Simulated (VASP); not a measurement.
# Work function of V(110) from the bulk Fermi level and a slab's vacuum level

The work function of a metal face enters the barrier at a contact and the threshold for electron emission. For the (110) face of vanadium, a thin slab with vacuum around it gives the energy from its Fermi level to the vacuum directly. That Fermi level, however, belongs to a film a few atomic planes thick. The Fermi level of the bulk crystal comes from a separate run, and the task is to place it on the slab's energy scale.

| quantity | symbol | value | unit | origin |
| --- | --- | --- | --- | --- |
| Fermi level of the bulk crystal, on that run's own zero | $E_b$ | 6.524 | eV | computed [1] |
| vacuum level above the upper face, on the slab's zero | $V_{vac}$ | 6.197 | eV | computed [1] |
| Fermi level of the slab | $E_s$ | 1.338 | eV | computed [1] |
| distance between the slab's outer atomic planes | $t$ | 12.24 | Å | computed [1] |
| electrostatic potential at the core of V in the bulk | $C_{b,V}$ | −38.4507 | eV | computed [1] |
| the same at the V atom nearest the middle of the slab | $C_{s,V}$ | −43.6239 | eV | computed [1] |
| core potential at the outermost atom, V | $C_{s,out}$ | −43.8995 | eV | computed [1] |
| core potential at the V atom of the next layer outwards | $C_{s,next}$ | −43.6604 | eV | computed [1] |

[1] Computed: VASP 6.6.1, plane waves and PAW, Kohn-Sham DFT, PBEsol.

## A student's solution (contains an error)

*The work function is the energy needed to take an electron from the Fermi level to the vacuum. I want the crystal and not the film, so I use the bulk Fermi level:*

$$\Phi = V_{vac} - E_b = 6.197 - 6.524 = -0.327\ \text{eV}$$

*The sign surprised me, but both runs use the same functional, so their levels should be comparable.*

## Tutor's comments: two runs, two zeros of energy

The definition is right, but the subtraction mixes two scales. $V_{vac}$ is counted from the slab run's zero and $E_b$ from the bulk run's. A shared functional does not give a shared zero.

The sign was the first warning: with a negative work function, electrons would leave the cold metal unaided. A second test is to widen the vacuum. Each run sets the mean electrostatic potential of its cell to zero, so more vacuum pulls $V_{vac}$ down towards zero, while $E_b$ stays where it is. The student's result would drift towards $-E_b$, although the surface had not changed.

## Why the potential is free by a constant

The starting point is the Kohn–Sham equation,

$$\left[-\frac{\hbar^2}{2m}\nabla^2 + v(\mathbf r)\right]\psi_i = \varepsilon_i\,\psi_i .$$

Adding a constant to $v$ raises every $\varepsilon_i$ by that constant and leaves the density as it was. In a neutral periodic cell, Poisson's equation does not fix the mean potential, so it is set by convention. The bulk cell holds only metal and the slab cell holds metal and vacuum, so the same convention puts the metal at different heights.

The approximation is that the middle of the slab has the charge density of the bulk, at the same lattice spacing. There the two electrostatic potentials obey the same Poisson equation. Away from the faces they can differ only by a constant and a uniform field, and a metal screens out the field. The exchange-correlation potential follows the density and is the same in both. Hence

$$v_s(\mathbf r) = v_b(\mathbf r) + \delta .$$

The potential at an atomic core is an average of the electrostatic potential over a small normalised test charge. If that test charge is the same in both runs, the average shifts by exactly $\delta$:

$$\delta = C_s - C_b,\qquad \Phi = V_{vac} - (E_b + \delta).$$

## Carrying the bulk level to the slab

The shift is read at the vanadium atom nearest the middle:

$$\delta_V = C_{s,V} - C_{b,V} = -43.6239 + 38.4507 = -5.173\ \text{eV}$$

With only one element present, the mean shift $\bar\delta$ is this same value. Its sign is as expected: the vacuum lies above the slab cell's mean, so the metal must lie below it.

The bulk Fermi level on the slab's zero is

$$E_b' = E_b + \bar\delta = 6.524 - 5.173 = 1.351\ \text{eV},$$

and the work function is

$$\Phi = V_{vac} - E_b' = 6.197 - 1.351 = 4.846\ \text{eV}.$$

## How bulk-like is the middle?

The slab measures 12.24 Å between its outer planes. With (110) planes roughly 2 Å apart, that is about seven planes, so the middle one has only about three on either side. The core potential one layer outwards from the middle shows how far it has settled:

$$\Delta C = C_{s,next} - C_{s,V} = -43.6604 + 43.6239 = -0.037\ \text{eV}$$

An error in $\delta$ passes in full into $\Phi$, with the opposite sign. A few hundredths of an eV is therefore a fair estimate of the doubt from this source. The choice of atom matters much more at the surface, where

$$C_{s,out} - C_{s,V} = -43.8995 + 43.6239 \approx -0.28\ \text{eV}.$$

Reading the shift at the outermost atom would have raised the work function by roughly 0.28 eV.

## The film's own Fermi level

The direct route stays within the slab run, so no shift is needed:

$$\Phi_{dir} = V_{vac} - E_s = 6.197 - 1.338 = 4.859\ \text{eV}$$

The film's level relative to that of the bulk is

$$\Delta_q = E_s - E_b' = 1.338 - 1.351 = -0.013\ \text{eV}.$$

In a thick film the two must coincide, because the interior has to be neutral and so fills its states to the bulk level. In a thin metal film, $E_s$ swings with thickness as subbands cross it. The bulk reference avoids that swing and needs only a bulk-like middle.

| step | symbol | value | unit |
| --- | --- | --- | --- |
| shift between the two zeros, read at V | $\delta_{V}$ | −5.173 | eV |
| mean shift | $\bar\delta$ | −5.173 | eV |
| bulk Fermi level on the slab's zero | $E_b'$ | 1.351 | eV |
| work function by the bulk reference | $\Phi$ | 4.846 | eV |
| work function read directly from the slab | $\Phi_{dir}$ | 4.859 | eV |
| slab's Fermi level less the bulk's | $\Delta_q$ | −0.0130 | eV |
| its difference from the middle layer, a measure of how far the middle has settled | $\Delta C$ | −0.037 | eV |

| quantity | estimate | reference | unit | estimate less reference |
| --- | --- | --- | --- | --- |
| work function by the bulk reference; reference: the slab's own Fermi level | 4.846 | 4.859 (a) | eV | −0.013 |

(a) Full calculation, as in [1].

## What the agreement shows

The reference is the direct reading from the same PBEsol slab calculation, not a measurement. The bulk route falls 0.013 eV below it. This is agreement: the different k meshes of the two runs alone matter at a few hundredths of an eV, and the middle layers are settled only to about the same degree. The difference gives no ground for preferring either value, and the computed work function of this face is about 4.85 eV by both routes.

Both routes use the same $V_{vac}$, so the comparison tests only the placing of the Fermi level. It cannot reveal an error of PBEsol in the surface dipole, and semilocal functionals commonly miss measured work functions of metals by one or more tenths of an eV.

The runs also differ in wave-function cutoff, 420 eV for the bulk and 320 eV for the slab. Core potentials are large numbers that depend on how the core region is sampled, so equal cutoffs would be the safer practice. The agreement argues against a large offset from this cause, though it cannot exclude a small one or a cancellation. The method itself fails when the slab is too thin to have a bulk-like middle, when its interior is strained relative to the bulk cell, or when a field remains inside it, as can happen in a polar insulator.

Wall times in the study that this comes from, which may hold more runs than are used here (VASP, PBEsol, V), all on 4 MPI ranks of AMD EPYC 7R43 (Zen 3), shared host:

| run | atoms | k-mesh | cutoff | wall time |
| --- | --- | --- | --- | --- |
| cell relaxation | 1 | 18×18×18 | 420 eV | 13 s |
| relaxation of atoms | 7 | 14×14×1 | 320 eV | 3.5 min |
| SCF | 7 | 14×14×1 | 320 eV | 1.7 min |
